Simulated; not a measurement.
**Scatterers in a linear Al chain**

Wanted: T(E), conductance and thermopower of the chain with each of a few defects.

Main program and level: unnamed code; DFT PBE, plane waves, PAW; relaxation of a chain's period, in the first sound run; inputs show where later runs differ.

Most raw output is cut from this account.

## Step 1: The structure

The cell holds 1 atom: 1 Al. Its edges and angles: a = 7.500 Å, b = 7.500 Å, c = 2.251 Å, α = 90.0°, β = 90.0°, γ = 90.0°. Vacuum lies along a and b. The structure's axis is c.

## Step 2: Relaxing the period

Band widths follow the bond lengths, so the chain is relaxed first. The atoms and the third cell vector are free; the box across stays fixed as vacuum. Moments are seeded so that a magnetic state can form if it lies lower. A Fermi-Dirac smearing is set since the result may be a metal. The pressure printed is a third of the stress's trace over the whole box, vacuum included; only the stress along the axis is relaxed.

Contents of input.yaml:

```yaml
crystal:
  lattice:
    - [7.5, 0.0, 0.0]
    - [0.0, 7.5, 0.0]
    - [0.0, 0.0, 2.2506]
  atoms:
    - { symbol: Al, position: [0.5, 0.5, 0.0], spin: 0.5 }
magnetization:
  spin_polarized: true
kpoints:
  mp_grid: { grid: [1, 1, 36] }
scf:
  occupations: { method: fermi_dirac, width: 0.05 }
hamiltonian:
  xc: pbe
relax:
  cell: { fix: [a, b, alpha, beta, gamma] }
  max_steps: 60
```

Started as:

```console
$ dft run input.yaml --threads 4 --pin off --max-ram 8192MiB --backend cpu --events-out ev --progress --plain --runs-dir out
```

Elapsed: 4 s, on 4 threads of Arm Neoverse V2, shared host; peak memory 0.33 GiB.

Step by step:

```
step  energy less that of the first step (eV)  largest force component (eV/Å)  pressure (GPa)  volume (Å³)
   1                                   0.0000                          0.0000            2.04       126.60
   2                                  -0.1280                          0.0000            0.78       132.13
   3                                  -0.1482                          0.0000            0.28       134.94
   4                                  -0.1494                          0.0000            0.14       135.85
  5*                                  -0.1505                          0.0000            0.15       135.85
```

Relaxation steps marked * repeat the geometry before them on a plane-wave basis chosen anew for their cell, so energy and pressure can jump there.

```
cell as run  before  after  change
      c (Å)   2.251  2.415  +7.3 %
```

Final coordinates:

```
Al
1.0
     7.50000    0.00000    0.00000
     0.00000    7.50000    0.00000
     0.00000    0.00000    2.41519
Al
1
Direct
  0.50000 0.50000 0.00000
```

Numbers from this step:

- energy at zero smearing: -535.5618 eV
- cell length along the wire: 2.415 Å

The cell's length comes to 2.415 Å with no moment.

## Step 3: Bands of the perfect wire

This step: DFT PBE, plane waves, PAW; channels and complex bands of a perfect chain.

At the relaxed period the Bloch states of the perfect chain are found at each energy: those that move forward count the open channels, and those that decay describe how a disturbance dies away inside the wire itself. An energy step of 0.035 eV is under the 0.039 eV that the program asks for its thermal average at 300 K.

Contents of input.yaml:

```yaml
crystal:
  lattice:
    - [7.5, 0.0, 0.0]
    - [0.0, 7.5, 0.0]
    - [0.0, 0.0, 2.4151928494]
  atoms:
    - { symbol: Al, position: [0.5, 0.5, 0.0] }
kpoints:
  mp_grid: { grid: [1, 1, 34] }
scf:
  occupations: { method: fermi_dirac, width: 0.05 }
hamiltonian:
  xc: pbe
output:
  transmission:
    e_range: [-2, 2]
    de: 0.035
    kmesh: [1, 1]
    reduced_basis: true
    leads: [[0, 0]]
```

The job ended after 4.1 s (4 threads; peak memory 0.36 GiB; 13 s of CPU time).

This step gave:

- channels at the energy nearest the Fermi level, one spin: 2
- conductance of the lead as this run defines it: 2.000 G₀
- band gap: 0 eV

The open channels of the lead, one spin by energy, zero at the Fermi level:

energy (eV), open channels of the lead, one spin and a bar:
```
   -2.000       1.00 ##########
   -1.790       1.00 ##########
   -1.615       1.00 ##########
   -1.405       1.00 ##########
   -1.195       0.00 
   -0.985       0.00 
   -0.810       0.00 
   -0.600       0.00 
   -0.390       0.00 
   -0.215       2.00 ####################
   -0.005       2.00 ####################
    0.205       2.00 ####################
    0.415       2.00 ####################
    0.590       2.00 ####################
    0.800       3.00 ##############################
    1.010       3.00 ##############################
    1.185       3.00 ##############################
    1.395       3.00 ##############################
    1.605       3.00 ##############################
    1.815       3.00 ##############################
```

The slowest values at each energy, most degenerate partners merged, listed up to 1.5 1/Å. The Im kz of the slowest decaying states by energy, zero at the Fermi level:

```
energy (eV)  decay 1 (Å⁻¹)  decay 2 (Å⁻¹)  decay 3 (Å⁻¹)  decay 4 (Å⁻¹)
     -2.000          0.676           1.12           1.25           1.37
     -1.790          0.630           1.10           1.23           1.35
     -1.615          0.590           1.08           1.21           1.34
     -1.405          0.537           1.05           1.19           1.32
     -1.195         0.0504          0.479           1.02           1.17
     -0.985         0.0845          0.413          0.996           1.14
     -0.810         0.0999          0.348          0.973           1.12
     -0.600          0.111          0.249          0.944           1.10
     -0.390         0.0551          0.116          0.915           1.07
     -0.215          0.116          0.889           1.05           1.19
     -0.005          0.112          0.858           1.02           1.17
      0.205          0.103          0.825          0.996           1.14
      0.415         0.0867          0.791          0.968           1.12
      0.590         0.0653          0.761          0.944           1.10
      0.800          0.724          0.914           1.07           1.19
      1.010          0.684          0.884           1.05           1.17
      1.185          0.650          0.857           1.03           1.15
      1.395          0.605          0.824          0.998           1.12
      1.605          0.557          0.790          0.970           1.10
      1.815          0.505          0.754          0.941           1.07
```

By hand: the program gives 2.7549 × 10^14 S/m² over the cell's cross-section of 56.25 Å² = 5.625 × 10^-19 m², so one cell conducts 1.550 × 10^-4 S. Divided by G0 = 2e²/h = 7.748 × 10^-5 S this is 2.00 G0, a resistance of 6.45 kΩ.

At the computed energy nearest the Fermi level there are 2 channels a spin, and the thermal average gives 2.00 G₀.

## Step 4: Relaxation of the scattering region, 15 atoms, defect H placed at the side, top site

This step: DFT PBE, plane waves, PAW; relaxation of a junction in a chain, ends held.

System of this step: linear Al chain, H placed at the side, top site. The cell holds 15 atoms: 14 Al and 1 H. Its edges and angles: a = 7.500 Å, b = 7.500 Å, c = 33.813 Å, α = 90.0°, β = 90.0°, γ = 90.0°. Regions: held atoms, 7 atoms (7 Al); free atoms, 8 atoms (7 Al and 1 H). Vacuum lies along a and b. The structure's axis is c.

8 atoms at the defect are free to relax, while 7 stay where the perfect chain has them, so that the ends still repeat as a lead.

Contents of input.yaml:

```yaml
crystal:
  lattice:
    - [7.5, 0.0, 0.0]
    - [0.0, 7.5, 0.0]
    - [0.0, 0.0, 33.8126998914]
  atoms:
    - { symbol: Al, position: [0.5, 0.5, 0.0] }
    - { symbol: Al, position: [0.5, 0.5, 0.071428571] }
    - { symbol: Al, position: [0.5, 0.5, 0.142857143] }
    - { symbol: Al, position: [0.5, 0.5, 0.214285714] }
    - { symbol: Al, position: [0.5, 0.5, 0.285714286] }
    - { symbol: Al, position: [0.5, 0.5, 0.357142857] }
    - { symbol: Al, position: [0.5, 0.5, 0.428571429] }
    - { symbol: Al, position: [0.5, 0.5, 0.5] }
    - { symbol: Al, position: [0.5, 0.5, 0.571428571] }
    - { symbol: Al, position: [0.5, 0.5, 0.642857143] }
    - { symbol: Al, position: [0.5, 0.5, 0.714285714] }
    - { symbol: Al, position: [0.5, 0.5, 0.785714286] }
    - { symbol: Al, position: [0.5, 0.5, 0.857142857] }
    - { symbol: Al, position: [0.5, 0.5, 0.928571429] }
    - { symbol: H, position: [0.5, 0.696586667, 0.5] }
kpoints:
  mp_grid: { grid: [1, 1, 2] }
scf:
  occupations: { method: fermi_dirac, width: 0.05 }
hamiltonian:
  xc: pbe
relax:
  constraints: [{ sites: [0, 1, 2, 3, 11, 12, 13] }]
  f_tol: 0.03
  max_steps: 40
```

Run time: 27 s. Hardware: 4 threads; peak memory 1.5 GiB.

Relaxation path:

```
step  energy less that of the first step (eV)  largest force component (eV/Å)
   1                                   0.0000                          2.5321
   2                                  -0.2831                          0.8038
   3                                  -0.4118                          0.1942
   4                                  -0.4791                          0.1250
   5                                  -0.5468                          0.1662
   6                                  -0.6203                          0.1678
   7                                  -0.6913                          0.1692
   8                                  -0.6297                          0.9326
   9                                  -0.7255                          0.0661
  10                                  -0.7381                          0.0434
  11                                  -0.7394                          0.0148
```

Relaxation step 8 was tried and not accepted.

The run keeps the 4 symmetry operations that it works with, so distortions that break them were not tested.

The atoms that moved most (Å):

```
atom     dx      dy      dz  length
Al11  0.000  -0.809   0.010   0.809
 Al5  0.000  -0.809  -0.010   0.809
 H15  0.000   0.768   0.000   0.768
 Al8  0.000   0.627   0.000   0.627
 Al9  0.000  -0.271   0.002   0.271
 Al7  0.000  -0.271  -0.002   0.271
Al10  0.000   0.202   0.111   0.230
 Al6  0.000   0.202  -0.111   0.230
```

This step gave:

```yaml
energy_at_zero_smearing: -7514.3716 eV
```

The largest force component on a free atom ends at 0.015 eV/Å, under the limit of 0.03. H ends nearest to Al at 1.62 Å. 3 atoms of the wire itself, hydrogen apart, moved by over 0.45 Å, up to 0.81 Å.

## Step 5: Transmission between the leads, 15 atoms, defect H placed at the side, top site

This step: DFT PBE, plane waves, PAW; transmission of a junction in a chain.

The cell is now read as a scatterer between two semi-infinite leads, named by two sites one period apart. The scattering states in its self-consistent potential are matched to the leads' states at each energy. One point across is taken, as for a wire in vacuum.

Contents of input.yaml:

```yaml
crystal:
  lattice:
    - [7.5, 0.0, 0.0]
    - [0.0, 7.5, 0.0]
    - [0.0, 0.0, 33.8126998914]
  atoms:
    - { symbol: Al, position: [0.5, 0.5, 0.0] }
    - { symbol: Al, position: [0.5, 0.5, 0.071428571] }
    - { symbol: Al, position: [0.5, 0.5, 0.142857143] }
    - { symbol: Al, position: [0.5, 0.5, 0.214285714] }
    - { symbol: Al, position: [0.5, 0.3921367358, 0.2854060945] }
    - { symbol: Al, position: [0.5, 0.5269226765, 0.3538576261] }
    - { symbol: Al, position: [0.5, 0.4638122602, 0.4285118077] }
    - { symbol: Al, position: [0.5, 0.5836338937, 0.5] }
    - { symbol: Al, position: [0.5, 0.4638122602, 0.5714881923] }
    - { symbol: Al, position: [0.5, 0.5269226765, 0.6461423739] }
    - { symbol: Al, position: [0.5, 0.3921367358, 0.7145939055] }
    - { symbol: Al, position: [0.5, 0.5, 0.785714286] }
    - { symbol: Al, position: [0.5, 0.5, 0.857142857] }
    - { symbol: Al, position: [0.5, 0.5, 0.928571429] }
    - { symbol: H, position: [0.5, 0.7990201245, 0.5] }
kpoints:
  mp_grid: { grid: [1, 1, 4] }
scf:
  occupations: { method: fermi_dirac, width: 0.05 }
hamiltonian:
  xc: pbe
output:
  transmission:
    e_range: [-2, 2]
    de: 0.035
    kmesh: [1, 1]
    reduced_basis: true
    leads: [[13, 0]]
  dos: { projected: true, e_range: [-4, 3] }
  write_potential: true
  write_density: true
  volumetric_format: npy
  elf: true
```

The job ended after 19 s (4 threads; peak memory 1.4 GiB; 67 s of CPU time).

Numbers from this step:

```yaml
energy_at_zero_smearing: -7514.3734 eV
transmission_at_the_energy_nearest_the_fermi_level_one_spin: 0.9363
step_of_the_lead_s_hamiltonian: 29.9 meV
conductance_of_the_junction: 0.9473 G₀
```

Transmission, one spin against energy, zero at the Fermi level:

```
energy (eV)  transmission, one spin
     -2.000                   0.259
     -1.790                   0.363
     -1.615                   0.553
     -1.405                   0.989
     -1.370                   0.989
     -1.195                       0
     -0.985                       0
     -0.810                       0
     -0.600                       0
     -0.390                       0
     -0.215                   0.565
     -0.005                   0.936
      0.205                   0.987
      0.415                   0.925
      0.590                   0.961
      0.800                    1.04
      1.010                    1.12
      1.185                    1.22
      1.395                    1.57
      1.605                    1.94
      1.815                    2.12
```

Table of open channels of the lead, one spin by energy, zero at the Fermi level:

energy (eV), open channels of the lead, one spin and a bar:
```
    -2.00       1.00 ##########
    -1.90       1.00 ##########
    -1.79       1.00 ##########
    -1.69       1.00 ##########
    -1.58       1.00 ##########
    -1.48       1.00 ##########
    -1.37       1.00 ##########
    -1.23       0.00 
    -1.12       0.00 
    -1.02       0.00 
    -0.92       0.00 
    -0.81       0.00 
    -0.70       0.00 
    -0.60       0.00 
    -0.49       0.00 
    -0.39       0.00 
    -0.28       2.00 ####################
    -0.18       2.00 ####################
    -0.07       2.00 ####################
    -0.01       2.00 ####################
     0.07       2.00 ####################
     0.17       2.00 ####################
     0.28       2.00 ####################
     0.38       2.00 ####################
     0.48       2.00 ####################
     0.59       2.00 ####################
     0.69       2.00 ####################
     0.80       3.00 ##############################
     0.91       3.00 ##############################
     1.01       3.00 ##############################
     1.11       3.00 ##############################
     1.22       3.00 ##############################
     1.36       3.00 ##############################
     1.47       3.00 ##############################
     1.57       3.00 ##############################
     1.68       3.00 ##############################
     1.78       3.00 ##############################
     1.89       3.00 ##############################
     1.99       3.00 ##############################
```

Projected DOS an atom over height of the atomic layer and energy from the Fermi level. Layers: Al Al Al Al Al Al Al Al Al Al Al Al Al Al (hydrogen named only where alone); broadened by a Gaussian of 0.15 eV, since few k-points sample the long cell.

Ten even steps from '0' (0.08 states/eV) to '9' (2.01 states/eV), each cell a mean:
```
27254351534527
34334241424334
52524250524252
34435271725344
54364471744634
55773671763775
89976872786799
88779851589778
11122200022211
00000000000000
00011110111100
00011111111100
00001100011000
00000000000000
21100011100011
00000000000000
00111012101110
00010011100100
10011111111100
00000000000000
01101111111011
00000000000000
```
Columns: height of the atomic layer (Å) from 0 to 31.4; rows upwards: energy from the Fermi level (eV) from -3.98 to 1.47.

Valence density in the cb plane at fractional x = 0.500, with atoms of Al and H within 0.2 Å of it. It is the smooth field of the valence electrons, not physical close to the nuclei.

Ten steps, logarithmic in the rise over the least value, from '0' (0.0 e/Å³) to '9' (1.3 e/Å³), each cell a mean:
```
00000000000000000000112110000000000000000000
00000000000000000001244421000000000000000000
00000000000000000012467642100000000000000000
00000011111100000113589863210000011111100000
00001122222211111124689864211111122222211000
11112234444322222234678764322222234444322111
22223345555443333445566665443333445555443222
43334555555555444556544456555445555555554333
54445665445666555666644466665556665445665444
65556665445676544677654567764456765445666555
65456776545666544566655566654456666446776545
65446666555666544565544455654456665556666445
65445665444455555554333334555555544445566445
55555554333344444433222223344444433334555555
45555433222223333221110111223333222223345555
34444322111111121110000000111111111112234444
22222211000000000000000000000000000001122222
11111100000000000000000000000000000000011111
00000000000000000000000000000000000000000000
00000000000000000000000000000000000000000000
```
Columns run along c (16.0 Å, from fractional 0.26 to 0.74 of the cell), rows up along b (7.5 Å). Atoms in or near the plane, at fractional coordinates: Al at (0.29, 0.39), Al at (0.35, 0.53), Al at (0.43, 0.46), Al at (0.50, 0.58), Al at (0.57, 0.46), Al at (0.65, 0.53), Al at (0.71, 0.39), H at (0.50, 0.80).

ELF in the cb plane at fractional x = 0.500, with atoms of Al and H within 0.2 Å of it. It is the smooth field of the valence electrons, not physical close to the nuclei.

Ten even steps from '0' (0.00 × 1e-1) to '9' (9.99 × 1e-1), each cell a mean:
```
00000000000000000015899995100000000000000000
00000000000000000038999998300000000000000000
00000123433100000038999999400000012343210000
10012466765420000028999998300000245677642100
21114678887631000026999996200001357888764211
32125789988753111124799984211113578899875211
53236889988875323454455544543235788899886322
64346888557887535787412137875357887557887434
75457884333898624899713169984268984333887545
86458993442899422699941399962249993442898636
94127996115999255399975799944628996116998303
82525998536899423489865689953349987448996251
72425987545789865677643467765689875457896241
86458986433578877654321234566788764346898645
88899986322467776432100012345677642235889988
78999875211245554210000000123555421125789998
67888864210123322100000000011233210014688888
56777652100011100000000000000011100012567776
23444310000000000000000000000000000000134443
00000000000000000000245420000000000000000000
```
Columns run along c (16.0 Å, from fractional 0.26 to 0.74 of the cell), rows up along b (7.5 Å). Atoms in or near the plane, at fractional coordinates: Al at (0.29, 0.39), Al at (0.35, 0.53), Al at (0.43, 0.46), Al at (0.50, 0.58), Al at (0.57, 0.46), Al at (0.65, 0.53), Al at (0.71, 0.39), H at (0.50, 0.80).

Electrostatic potential energy in the cb plane at fractional x = 0.500, with atoms of Al and H within 0.2 Å of it. With pseudopotentials it is smooth inside the atoms' cores, unlike the true potential.

Ten even steps from '0' (-21 eV) to '9' (2 eV), each cell a mean:
```
99999999999999999999999999999999999999999999
99999999999999999999999999999999999999999999
99999999999999999999975799999999999999999999
99999999999999999999930399999999999999999999
99999999999999999999851489999999999999999999
99999998888999999998753478999999998888999999
99999986446788888887311137888888886446899999
99999862001587655776125205775567862001689999
87778740340376200365125305630026730340378777
64235631551263022046301026402203631551366324
30101540110462155137643467304512640110452010
12540464224774022048887888501203774224650352
11430587777886311368999998631026887777851341
40002789999998755689999999875568999999873000
75346899999999888899999999988889999999986435
88788999999999999999999999999999999999998878
99999999999999999999999999999999999999999999
99999999999999999999999999999999999999999999
99999999999999999999999999999999999999999999
99999999999999999999999999999999999999999999
```
Columns run along c (16.0 Å, from fractional 0.26 to 0.74 of the cell; values clipped at the 3rd and 97th percentile), rows up along b (7.5 Å). Atoms in or near the plane, at fractional coordinates: Al at (0.29, 0.39), Al at (0.35, 0.53), Al at (0.43, 0.46), Al at (0.50, 0.58), Al at (0.57, 0.46), Al at (0.65, 0.53), Al at (0.71, 0.39), H at (0.50, 0.80).

By hand: the program gives 1.3049 × 10^14 S/m² over the cell's cross-section of 56.25 Å² = 5.625 × 10^-19 m², so one cell conducts 7.340 × 10^-5 S. Divided by G0 = 2e²/h = 7.748 × 10^-5 S this is 0.947 G0, a resistance of 13.6 kΩ.

The conductance is 0.947 G₀, with 2 channels a spin open in the lead. The lead's Hamiltonian steps by 29.9 meV, which the program calls too much for a lead.

(Continued in part 2 of 3.)

[Logs are printed without paths, hosts, clocks, repeated set-up lines and the standing remarks that a program may print on its own settings, such as how far it seeks lower states.]

[Hosts, paths, dates, database ids (printed as entryN), source tags and the programs' standing remarks are cut or masked in the printed files.]
